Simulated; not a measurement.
# Phonon-limited resistivity of VCuPt in the AlB2 type

The plan: relax VCuPt in the AlB2 type, check its phonons, and, if the lattice is stable, compute its Eliashberg function and ρ(T).

Method: DFT LDA, scalar-relativistic, plane waves, PAW; PAW set soft_1.

The structure was built from a prototype and need not be the compound's stable phase.

### 1. The starting structure

Symmetry: P-6m2, No. 187, hexagonal system. Conventional cell: a = 3.547 Å, b = 3.547 Å, c = 3.725 Å, α = 90.00°, β = 90.00°, γ = 120.00°. V has 6 Cu at 2.77 Å and 6 Pt at 2.77 Å nearest. Nearest to Cu lie 3 Pt at 2.05 Å and 6 V at 2.77 Å. Pt has 3 Cu at 2.05 Å and 6 V at 2.77 Å nearest. Farther neighbours are not listed.

### 2. Rough relaxation

The start is far from rest, so a relaxation with loose thresholds does the first part.

The input, input.yaml:

```yaml
crystal:
  lattice:
    - [3.54738, 0.0, 0.0]
    - [-1.77369, 3.07212, 0.0]
    - [0.0, 0.0, 3.72475]
  atoms:
    - { symbol: V, position: [0.0, 0.0, 0.0] }
    - { symbol: Cu, position: [0.33333333, 0.66666667, 0.5] }
    - { symbol: Pt, position: [0.66666667, 0.33333333, 0.5] }
kpoints:
  mp_grid: { grid: [6, 6, 6] }
hamiltonian:
  xc: lda
  pseudopotentials: { kind: paw, paw: { folder: soft_1 }, xc_functional: pbe }
scf:
  occupations: { method: gaussian, width: 0.1 }
output:
  forces: true
  stress: true
  eigenvalues: true
relax:
  adjacent_minimum: "off"
  f_tol: 0.05
  max_steps: 80
  cell: { stress_tol: 0.5 }
```

On the command line:

```bash
> dft run input.yaml --threads 4 --pin off --max-ram 12288MiB --backend cpu --events-out ev --progress --plain --runs-dir out
```

Numbers of over 12 decimals in the logs are rounded to 6 here.

What it wrote:

```text
The last accepted step is kept in <dir> (removed where the run ends without a failure and the disk answers)
Engine: dft, aarch64-unknown-linux-gnu
Pseudopotentials: kind: paw
Pseudopotential: V, paw, valence charge 13, recommended cutoff 420 eV (normal), soft_1/V.paw
Pseudopotential: Cu, paw, valence charge 19, recommended cutoff 420 eV (normal), soft_1/Cu.paw
Pseudopotential: Pt, paw, valence charge 18, recommended cutoff 420 eV (normal), soft_1/Pt.paw
Functional definition: SPW92
  exchange = slater_x
  correlation = pw_c
Crystal: 3 atoms, lattice volume = 40.592 Å³
Basis set: ecut = 420 eV, 787 PW (Γ)
Bands: 30, of which v1, the nominal top of the filled ones, is band 25 counted from 1 (24 counted from 0)
Symmetry: 12 space group operations
Space group: P-6m2 (ITA 187), of the structure as read, at distance tolerance 3.4e-5 Å
k-points: 28 of 216 (time reversal used)
Non-local potential: V, projectors of the file, l = 0: 3, l = 1: 2, l = 2: 3, l = 3: 1
Non-local potential: Cu, projectors of the file, l = 0: 3, l = 1: 2, l = 2: 3, l = 3: 1
Non-local potential: Pt, projectors of the file, l = 0: 3, l = 1: 2, l = 2: 2, l = 3: 1
PAW form: soft (Blöchl's): semilocal exchange-correlation on the pseudo side does not see the compensation charge
PAW frozen core: V, regenerated for the run's functional, and the local potential with it (the file was generated under x = pbe(κ = 0.804, μ = 0.219515), c = pbe(β = 0.066725))
PAW frozen core: Cu, regenerated for the run's functional, and the local potential with it (the file was generated under x = pbe(κ = 0.804, μ = 0.219515), c = pbe(β = 0.066725))
PAW frozen core: Pt, regenerated for the run's functional, and the local potential with it (the file was generated under x = pbe(κ = 0.804, μ = 0.219515), c = pbe(β = 0.066725))
PAW one-centre angular grid: V, 590 points (default); XC on 64 Gauss nodes
PAW one-centre angular grid: Cu, 590 points (default); XC on 64 Gauss nodes
PAW one-centre angular grid: Pt, 590 points (default); XC on 64 Gauss nodes
Initial density: superposition of atomic densities (chi_scale 0.1, normalization cell, long waves kept (reshape's long-wave potential 0.00 eV rms))
Initial wavefunctions: pseudopotential atomic-orbital guess
Functional: x = slater, c = lda
SCF iter   1: F=—  HF=-21668.149777 eV  |F-HF|=—  |Δ(HF+E_count)|=         —  Δρ=6.22e-1  dr2=2.02e2  ethr=3.10e-3  ⟨swp⟩=3.8  Hψ=2717  notcnv=0
preconditioner: auto → Kerker (q_TF=auto, 2.825 Å⁻¹)  [metal: Δε(μ)=0.021 eV  Ē_g=5.120 eV  σ=0.100 eV  W_gap=0.12  n_scr=20 (ndim 8)  ℏωp=29.7 eV  f_vac=0.000  D(μ)=3.75/eV (n_scr^D=52)]
SCF iter   2: F=—  HF=-21659.600914 eV  |F-HF|=—  |Δ(HF+E_count)|=    8.55e0  Δρ=1.63e-1  dr2=1.77e1  ethr=3.10e-3  ⟨swp⟩=2.6  Hψ=1931  notcnv=0  defer=4
SCF iter   3: F=—  HF=-21658.371524 eV  |F-HF|=—  |Δ(HF+E_count)|=    1.23e0  Δρ=7.58e-2  dr2=3.38e0  ethr=3.10e-3  ⟨swp⟩=2.3  Hψ=1525  notcnv=0  defer=3
SCF iter   4: F=—  HF=-21658.172279 eV  |F-HF|=—  |Δ(HF+E_count)|=   1.99e-1  Δρ=2.15e-2  dr2=3.17e-1  ethr=3.10e-3  ⟨swp⟩=2.0  Hψ=1032  notcnv=0  defer=3
SCF iter   5: F=—  HF=-21658.152765 eV  |F-HF|=—  |Δ(HF+E_count)|=   1.95e-2  Δρ=9.98e-3  dr2=6.10e-2  ethr=6.35e-4  ⟨swp⟩=2.0  Hψ=1084  notcnv=0  defer=2
SCF iter   6: F=—  HF=-21658.145028 eV  |F-HF|=—  |Δ(HF+E_count)|=   7.74e-3  Δρ=3.75e-3  dr2=7.24e-3  ethr=1.22e-4  ⟨swp⟩=1.0  Hψ=886  notcnv=0  defer=2
SCF iter   7: F=—  HF=-21658.144485 eV  |F-HF|=—  |Δ(HF+E_count)|=   5.43e-4  Δρ=1.31e-3  dr2=9.22e-4  ethr=1.45e-5  ⟨swp⟩=2.4  Hψ=1125  notcnv=0  defer=2
SCF iter   8: F=—  HF=-21658.144521 eV  |F-HF|=—  |Δ(HF+E_count)|=   3.60e-5  Δρ=1.24e-3  dr2=5.41e-4  ethr=1.84e-6  ⟨swp⟩=2.1  Hψ=1219  notcnv=0  defer=2
SCF iter   9: F=—  HF=-21658.144406 eV  |F-HF|=—  |Δ(HF+E_count)|=   1.15e-4  Δρ=5.10e-4  dr2=8.14e-5  ethr=1.08e-6  ⟨swp⟩=2.0  Hψ=1095  notcnv=0  defer=2
SCF iter  10: F=—  HF=-21658.144414 eV  |F-HF|=—  |Δ(HF+E_count)|=   7.68e-6  Δρ=1.30e-4  dr2=6.54e-6  ethr=1.63e-7  ⟨swp⟩=1.1  Hψ=884  notcnv=0  defer=2
SCF iter  11: F=—  HF=-21658.144413 eV  |F-HF|=—  |Δ(HF+E_count)|=   3.47e-7  Δρ=2.00e-5  dr2=1.44e-7  ethr=1.31e-8  ⟨swp⟩=1.6  Hψ=871  notcnv=0  defer=2
SCF iter  12: F=-21658.144413 eV  HF=-21658.144413 eV  |F-HF|=2.06e-8  |Δ(HF+E_count)|=   2.98e-8  Δρ=7.53e-6  dr2=2.44e-8  ethr=2.00e-10  ⟨swp⟩=4.6  Hψ=2974  notcnv=0
SCF 1 converged in 12 iterations: F = -21658.144413 eV  dr2 = 2.44e-8
  greatest PAW one-centre occupation: 1.000 electrons in one spin orbital (limit 2), on the Cu atom at site 1 (counted from 0), in its partial waves of l = 0
relax step   1: F+E_penalty+E_count = -21658.14441317 eV  Δ(F+E_penalty+E_count) = +0.000e0 eV  max|allowed force component| = 3.238e-16 eV/Å  Δτ_max = 0.0000 Å  P = +48.526 GPa  Ω = 40.592 Å³  (12 SCF iters, dr2 threshold 1.00e-7 eV, accepted)
Crystal: 3 atoms, lattice volume = 43.951 Å³
Basis set: ecut = 420 eV, 889 PW (Γ)
Initial density: handed on by an earlier stage of this run
Initial wavefunctions: those handed on with the density
iter 1 solved again at ethr=2.78e-3 eV; its pass at ethr=3.10e-3 eV (dr2=1.39e0 eV) is discarded
SCF iter   1: F=—  HF=-21659.753299 eV  |F-HF|=—  |Δ(HF+E_count)|=         —  Δρ=4.68e-2  dr2=1.39e0  ethr=2.78e-3  ⟨swp⟩=1.0  Hψ=4289  notcnv=0
preconditioner: auto → Kerker (q_TF=auto, 2.788 Å⁻¹)  [metal: Δε(μ)=0.068 eV  Ē_g=5.543 eV  σ=0.100 eV  W_gap=0.34  n_scr=20 (ndim 8)  ℏωp=28.6 eV  f_vac=0.000  D(μ)=6.45/eV (n_scr^D=84)]
SCF iter   2: F=—  HF=-21659.652546 eV  |F-HF|=—  |Δ(HF+E_count)|=   1.01e-1  Δρ=1.49e-2  dr2=1.92e-1  ethr=2.78e-3  ⟨swp⟩=2.0  Hψ=949  notcnv=0
SCF iter   3: F=—  HF=-21659.631723 eV  |F-HF|=—  |Δ(HF+E_count)|=   2.08e-2  Δρ=5.84e-3  dr2=2.53e-2  ethr=3.83e-4  ⟨swp⟩=2.4  Hψ=1363  notcnv=0
SCF iter   4: F=—  HF=-21659.630258 eV  |F-HF|=—  |Δ(HF+E_count)|=   1.46e-3  Δρ=3.99e-3  dr2=2.85e-3  ethr=5.06e-5  ⟨swp⟩=1.9  Hψ=956  notcnv=0
SCF iter   5: F=—  HF=-21659.631030 eV  |F-HF|=—  |Δ(HF+E_count)|=   7.72e-4  Δρ=4.58e-3  dr2=9.35e-3  ethr=5.70e-6  ⟨swp⟩=2.0  Hψ=1257  notcnv=0
SCF iter   6: F=—  HF=-21659.630386 eV  |F-HF|=—  |Δ(HF+E_count)|=   6.44e-4  Δρ=1.46e-3  dr2=9.73e-4  ethr=5.70e-6  ⟨swp⟩=1.9  Hψ=987  notcnv=0
SCF iter   7: F=—  HF=-21659.630336 eV  |F-HF|=—  |Δ(HF+E_count)|=   5.04e-5  Δρ=2.14e-4  dr2=2.37e-5  ethr=1.95e-6  ⟨swp⟩=1.0  Hψ=846  notcnv=0
SCF iter   8: F=—  HF=-21659.630343 eV  |F-HF|=—  |Δ(HF+E_count)|=   6.59e-6  Δρ=2.87e-4  dr2=4.52e-5  ethr=4.75e-8  ⟨swp⟩=2.2  Hψ=1068  notcnv=0
[...]
[... from here on, the SCF cycles and remarks between the steps are left out ...]
relax step   4: F+E_penalty+E_count = -21661.10830968 eV  Δ(F+E_penalty+E_count) = -6.356e-1 eV  max|allowed force component| = 9.329e-17 eV/Å  Δτ_max = 0.0000 Å  P = -0.297 GPa  Ω = 43.619 Å³  energy of the carried Pulay correction = -3.572e-3 eV  (7 SCF iters, dr2 threshold 3.00e-7 eV, accepted)
relax step   5: F+E_penalty+E_count = -21661.65836452 eV  Δ(F+E_penalty+E_count) = -5.501e-1 eV  max|allowed force component| = 5.166e-17 eV/Å  Δτ_max = 0.0000 Å  P = -1.922 GPa  Ω = 42.374 Å³  energy of the carried Pulay correction = -2.779e-3 eV  (8 SCF iters, dr2 threshold 3.00e-7 eV, accepted)
relax step   6: F+E_penalty+E_count = -21662.20969707 eV  Δ(F+E_penalty+E_count) = -5.513e-1 eV  max|allowed force component| = 1.573e-16 eV/Å  Δτ_max = 0.0000 Å  P = -2.149 GPa  Ω = 40.875 Å³  energy of the carried Pulay correction = -1.704e-3 eV  (9 SCF iters, dr2 threshold 3.00e-7 eV, accepted)
relax step   7: F+E_penalty+E_count = -21662.74223933 eV  Δ(F+E_penalty+E_count) = -5.325e-1 eV  max|allowed force component| = 4.001e-16 eV/Å  Δτ_max = 0.0000 Å  P = +0.165 GPa  Ω = 39.239 Å³  energy of the carried Pulay correction = -4.418e-4 eV  (7 SCF iters, dr2 threshold 3.00e-7 eV, accepted)
relax step   8: F+E_penalty+E_count = -21663.02844524 eV  Δ(F+E_penalty+E_count) = -2.862e-1 eV  max|allowed force component| = 1.018e-16 eV/Å  Δτ_max = 0.0000 Å  P = +6.295 GPa  Ω = 37.645 Å³  energy of the carried Pulay correction = +8.373e-4 eV  (6 SCF iters, dr2 threshold 3.00e-7 eV, accepted)
relax step   9: F+E_penalty+E_count = -21663.04806690 eV  Δ(F+E_penalty+E_count) = -1.962e-2 eV  max|allowed force component| = 6.785e-17 eV/Å  Δτ_max = 0.0000 Å  P = -1.908 GPa  Ω = 38.628 Å³  energy of the carried Pulay correction = -1.873e-4 eV  (6 SCF iters, dr2 threshold 3.00e-7 eV, accepted)
relax step  10: F+E_penalty+E_count = -21663.05000099 eV  Δ(F+E_penalty+E_count) = -1.934e-3 eV  max|allowed force component| = 4.703e-17 eV/Å  Δτ_max = 0.0000 Å  P = +0.056 GPa  Ω = 38.374 Å³  energy of the carried Pulay correction = +6.978e-5 eV  (6 SCF iters, dr2 threshold 3.00e-7 eV, accepted)
relax step  11: F+E_penalty+E_count = -21663.12979916 eV  Δ(F+E_penalty+E_count) = -7.980e-2 eV  max|allowed force component| = 4.780e-17 eV/Å  Δτ_max = 0.0000 Å  P = +3.282 GPa  Ω = 38.374 Å³  stress off target by 4.87e0 GPa  SCF on the basis re-selected at this cell (its energy is not comparable with the rows above)  (6 SCF iters)
relax step  12: F+E_penalty+E_count = -21663.13791112 eV  Δ(F+E_penalty+E_count) = -8.112e-3 eV  max|allowed force component| = 7.710e-18 eV/Å  Δτ_max = 0.0000 Å  P = +0.530 GPa  Ω = 38.780 Å³  energy of the carried Pulay correction = -2.796e-4 eV  (6 SCF iters, dr2 threshold 3.00e-7 eV, accepted)
relax step  13: F+E_penalty+E_count = -21663.13809017 eV  Δ(F+E_penalty+E_count) = -1.791e-4 eV  max|allowed force component| = 1.696e-17 eV/Å  Δτ_max = 0.0000 Å  P = +0.018 GPa  Ω = 38.859 Å³  energy of the carried Pulay correction = -3.337e-4 eV  (6 SCF iters, dr2 threshold 3.00e-7 eV, accepted)
iter 1 solved again at ethr=4.55e-8 eV; its pass at ethr=3.10e-3 eV (dr2=2.28e-5 eV) is discarded
SCF iter   1: F=—  HF=-21663.138319 eV  |F-HF|=—  |Δ(HF+E_count)|=         —  Δρ=7.31e-4  dr2=4.32e-6  ethr=4.55e-8  ⟨swp⟩=3.0  Hψ=5141  notcnv=0
preconditioner: auto → none  [metal: Δε(μ)=0.073 eV  Ē_g=5.698 eV  σ=0.100 eV  W_gap=0.37  n_scr=8 (ndim 8)  ℏωp=30.4 eV  f_vac=0.000  D(μ)=2.15/eV (n_scr^D=26)]
SCF iter   2: F=—  HF=-21663.138394 eV  |F-HF|=—  |Δ(HF+E_count)|=   7.49e-5  Δρ=3.66e-4  dr2=1.08e-6  ethr=8.63e-9  ⟨swp⟩=1.0  Hψ=840  notcnv=0
SCF iter   3: F=—  HF=-21663.138417 eV  |F-HF|=—  |Δ(HF+E_count)|=   2.30e-5  Δρ=4.53e-6  dr2=4.24e-9  ethr=2.16e-9  ⟨swp⟩=1.0  Hψ=840  notcnv=0
iter 4 did not close the SCF: its close was put off for the readings that it lacked (scf_convergence_deferred on its scf_iter line)
SCF iter   4: F=-21663.138417 eV  HF=-21663.138417 eV  |F-HF|=8.37e-11  |Δ(HF+E_count)|=  7.09e-10  Δρ=5.56e-7  dr2=4.31e-11  ethr=8.49e-12  ⟨swp⟩=2.0  Hψ=1121  notcnv=0
iter 5 did not close the SCF: its close was put off for the readings that it lacked (scf_convergence_deferred on its scf_iter line)
SCF iter   5: F=-21663.138417 eV  HF=-21663.138417 eV  |F-HF|=0.00e0  |Δ(HF+E_count)|=  1.09e-11  Δρ=1.83e-7  dr2=3.19e-12  ethr=1.00e-12  ⟨swp⟩=1.6  Hψ=858  notcnv=0
SCF iter   6: F=-21663.138417 eV  HF=-21663.138417 eV  |F-HF|=3.64e-12  |Δ(HF+E_count)|=  3.64e-12  Δρ=3.49e-8  dr2=3.92e-13  ethr=1.00e-12  ⟨swp⟩=1.0  Hψ=1792  notcnv=0
SCF 14 converged in 6 iterations: F = -21663.138417 eV  dr2 = 3.92e-13
relax step  14: F+E_penalty+E_count = -21663.13841668 eV  Δ(F+E_penalty+E_count) = -3.265e-4 eV  max|allowed force component| = 1.388e-17 eV/Å  Δτ_max = 0.0000 Å  P = +0.022 GPa  Ω = 38.859 Å³  stress off target by 4.70e-2 GPa  SCF on the basis re-selected at this cell (its energy is not comparable with the rows above)  (6 SCF iters)
basis re-selected at this cell: Δ(F+E_penalty+E_count) = -3.265e-4 eV, ΔP = +0.004 GPa vs the last step (what re-selecting the basis moved, of the pressure what is left beyond the Pulay correction that the steps carried, after the strain that the cell walked since its last selection, with what the two solves' SCF thresholds leave and, on support functions, any second-order correction that the steps lacked; it is no m [...]
SCF converged after 6 iterations
Free energy (F): -21663.138417 eV
Harris-Foulkes:  -21663.138417 eV  (|F-HF|=3.64e-12)
Internal energy: -21663.127657 eV  (E = F + TS)
E sigma→0 (E₀):  -21663.133037 eV
Entropy (-TS):   -0.010760 eV (-3.587 meV/atom)
Fermi energy:    19.788973 eV
--- Per-component energies (eV) ---
  E_band       = -611.929863
  E_kinetic    = 1159.227376
  E_local      = -7085.796089  (includes V_loc(G=0)·N_el)
  E_nonlocal   = 1186.543856
  E_hartree    = 2957.190105
  E_xc         = -417.017363
  E_vxc        = -509.396475  (∫ρ·V_xc dr)
  E_paw        = -12024.772571  (= ΣΔE_a)
  E_vpaw       = -1276.892061  (= ΣTr[D̂ρ^β])
  E_aug_tail   = 0.003272  (compensation charges beyond the density's cutoff)
  E_ewald      = -7439.765961
  E_core_change = 1.259719  (= ΣΔE_core)
  E_smearing   = -0.010760  (= −TS)
  E_closure    = -0.000000  (closes the sum)
  Σ components = -21663.138417   (vs F -21663.138417, Δ=0.00e0)
--- Forces (eV/Å), atoms counted from 1 ---
  atom   1  V      0.00000000     0.00000000    -0.00000000
  atom   2  Cu     0.00000000     0.00000000     0.00000000
  atom   3  Pt    -0.00000000     0.00000000    -0.00000000
  max |Σ_I F_I| component: 1.39e-17 eV/Å
--- Stress (GPa, compression-positive) ---
        0.047011      -0.000000       0.000000
       -0.000000       0.047011       0.000000
        0.000000       0.000000      -0.027309
  P = ⅓ Tr σ = 0.0222 GPa (0.222 kbar)
--- Band table (eV; the first three rows and the last of 28) ---
  k-point 0: bands = [... 21 lower, 18.3958, 18.3958, 18.5626, 18.6732, 18.6732, 21.8267, 21.8267, 26.0529, ... 1 higher]
  k-point 1: bands = [... 21 lower, 17.6214, 17.6214, 19.3085, 19.7808, 19.7808, 21.4717, 21.4717, 26.1731, ... 1 higher]
  k-point 2: bands = [... 21 lower, 17.0185, 18.0350, 20.7011, 20.7011, 21.0536, 21.1626, 21.1626, 25.2041, ... 1 higher]
  k-point 27: bands = [... 21 lower, 18.7260, 18.8883, 19.3236, 19.6054, 21.0575, 21.6404, 22.2928, 23.5838, ... 1 higher]
--- Relaxed structure (12 steps of the walk, 12 accepted, 2 SCFs on fresh bases) ---
  F+E_penalty+E_count = -21663.13841668 eV   max|allowed force component| = 1.388e-17 eV/Å   (the final SCF, on the basis selected at the relaxed cell)
  cell:  # Å, volume = 38.8591 Å³
    - [4.179069, 3.506580792846337e-17, 8.674614057041515e-18]
    - [-2.089534, 3.619180, -4.337307028520755e-18]
    - [9.10834897952581e-18, 0, 2.569231]
  atoms:
    - { symbol: V, position: [0, 0, 0] }
    - { symbol: Cu, position: [0.333333, 0.666667, 0.5] }
    - { symbol: Pt, position: [0.666667, 0.333333, 0.5] }
```

Run time: 20 s. Hardware: 4 threads of Arm Neoverse V1, shared host; peak memory 0.47 GiB; 69 s of CPU time.

This run has no spin polarisation, although V can carry a moment.

The steps of the relaxation:

| step | energy less that of the first step (eV) | largest force component (eV/Å) | pressure (GPa) | volume (Å³) |
| --- | --- | --- | --- | --- |
| 1 | 0.0000 | 0.0000 | 48.53 | 40.59 |
| 2 | -1.4859 | 0.0000 | 15.88 | 43.95 |
| 3 | -2.3283 | 0.0000 | 4.72 | 44.30 |
| 4 | -2.9639 | 0.0000 | -0.30 | 43.62 |
| 5 | -3.5140 | 0.0000 | -1.92 | 42.37 |
| 6 | -4.0653 | 0.0000 | -2.15 | 40.87 |
| 7 | -4.5978 | 0.0000 | 0.17 | 39.24 |
| 8 | -4.8840 | 0.0000 | 6.30 | 37.65 |
| 9 | -4.9037 | 0.0000 | -1.91 | 38.63 |
| 10 | -4.9056 | 0.0000 | 0.06 | 38.37 |
| 11* | -4.9854 | 0.0000 | 3.28 | 38.37 |
| 12 | -4.9935 | 0.0000 | 0.53 | 38.78 |
| 13 | -4.9937 | 0.0000 | 0.02 | 38.86 |
| 14* | -4.9940 | 0.0000 | 0.02 | 38.86 |

Relaxation steps marked * repeat the geometry before them on a plane-wave basis chosen anew for their cell, so energy and pressure can jump there.

Forces are held to the 12 operations that the run works with; a distortion that breaks them can't arise in this run.

| cell as run | before | after | change |
| --- | --- | --- | --- |
| a (Å) | 3.547 | 4.179 | +17.8 % |
| b (Å) | 3.547 | 4.179 | +17.8 % |
| c (Å) | 3.725 | 2.569 | -31.0 % |
| volume (Å³/atom) | 13.53 | 12.95 | -4.3 % |

Final coordinates:

```
V Cu Pt
1.0
     4.17907    0.00000    0.00000
    -2.08953    3.61918    0.00000
     0.00000    0.00000    2.56923
V Cu Pt
1 1 1
Direct
  0.00000 0.00000 0.00000
  0.33333 0.66667 0.50000
  0.66667 0.33333 0.50000
```

Numbers from this step:

```yaml
pressure: 0.02224 GPa
volume_per_atom: 12.95 Å³/atom
metallic_on_mesh: yes
gap_on_the_k_mesh: 0 eV
```

The largest force is now zero by symmetry and the largest stress component 0.047 GPa.

### 3. Relaxing cell and atoms

The structure is brought to rest under this functional.

input.yaml, the sections that differ from step 2:

```yaml
crystal:
  lattice:
    - [4.1790687471, 0.0, 0.0]
    - [-2.0895343735, 3.6191796991, 0.0]
    - [0.0, 0.0, 2.5692314979]
  atoms:
    - { symbol: V, position: [0.0, 0.0, 0.0] }
    - { symbol: Cu, position: [0.3333333333, 0.6666666667, 0.5] }
    - { symbol: Pt, position: [0.6666666667, 0.3333333333, 0.5] }
kpoints:
  mp_grid: { grid: [9, 9, 12] }
relax:
  adjacent_minimum: "off"
  f_tol: 0.005
  max_steps: 80
  cell: { stress_tol: 0.05 }
# hamiltonian, scf, output: as in step 2
```

What it wrote:

```text
[the first part of the log is left out]
  E_paw        = -12024.380583  (= ΣΔE_a)
  E_vpaw       = -1276.200540  (= ΣTr[D̂ρ^β])
  E_aug_tail   = 0.003163  (compensation charges beyond the density's cutoff)
  E_ewald      = -7438.865717
  E_core_change = 1.259719  (= ΣΔE_core)
  E_smearing   = -0.011491  (= −TS)
  E_closure    = -0.000000  (closes the sum)
  Σ components = -21663.129473   (vs F -21663.129473, Δ=0.00e0)
[...]
--- Stress (GPa, compression-positive) ---
        0.011628      -0.000000       0.000000
       -0.000000       0.011628       0.000000
        0.000000       0.000000       0.008667
  P = ⅓ Tr σ = 0.0106 GPa (0.106 kbar)
--- Band table (eV; the first three rows and the last of 84) ---
[...]
--- Relaxed structure (3 steps of the walk, 3 accepted, 1 SCFs on fresh bases) ---
[...]
cell:  # Å, volume = 38.8677 Å³
    - [4.174719, -2.8837387942183815e-11, 0]
    - [-2.087360, 3.615413, 0]
    - [0, 0, 2.575156]
  atoms:
    - { symbol: V, position: [0, 0, 0] }
    - { symbol: Cu, position: [0.333333, 0.666667, 0.500000] }
    - { symbol: Pt, position: [0.666667, 0.333333, 0.500000] }
```

Run time: 15 s. Hardware: 4 threads; peak memory 0.54 GiB; 56 s of CPU time.

Step by step:

| step | energy less that of the first step (eV) | largest force component (eV/Å) | pressure (GPa) | volume (Å³) |
| --- | --- | --- | --- | --- |
| 1 | 0.0000 | 0.0000 | 0.05 | 38.86 |
| 2 | -0.0004 | 0.0000 | -0.07 | 38.88 |
| 3 | -0.0004 | 0.0000 | 0.01 | 38.87 |
| 4 | -0.0004 | 0.0000 | 0.01 | 38.87 |

The log counts 1 steps on a newly chosen plane-wave basis, not all of them marked here; energy and pressure can jump at such steps.

| conventional cell, symmetrised | before | after | change |
| --- | --- | --- | --- |
| a (Å) | 4.179 | 4.175 | -0.1 % |
| b (Å) | 4.179 | 4.175 | -0.1 % |
| c (Å) | 2.569 | 2.575 | +0.2 % |
| volume (Å³/atom) | 12.95 | 12.96 | +0.0 % |

The relaxed structure:

```cif
data_structure
_symmetry_space_group_name_H-M 'P 1'
_symmetry_Int_Tables_number 1
_cell_length_a 4.1747
_cell_length_b 4.1747
_cell_length_c 2.5752
_cell_angle_alpha 90.000
_cell_angle_beta 90.000
_cell_angle_gamma 120.000
_cell_volume 38.87
loop_
_atom_site_label
_atom_site_type_symbol
_atom_site_fract_x
_atom_site_fract_y
_atom_site_fract_z
_atom_site_occupancy
V1 V 0.00000 0.00000 0.00000 1
Cu2 Cu 0.33333 0.66667 0.50000 1
Pt3 Pt 0.66667 0.33333 0.50000 1
```

This step gave:

* pressure: 0.01064 GPa
* volume per atom: 12.96 Å³/atom

The largest force is now zero by symmetry and the largest stress component 0.012 GPa.

(Part 1 of 3 ends here.)

[Logs are printed without paths, hosts, clocks, repeated set-up lines and the standing remarks that a program may print on its own settings, such as how far it seeks lower states.]

[Hosts, paths, dates, database ids (printed as entryN), source tags and the programs' standing remarks are cut or masked in the printed files.]
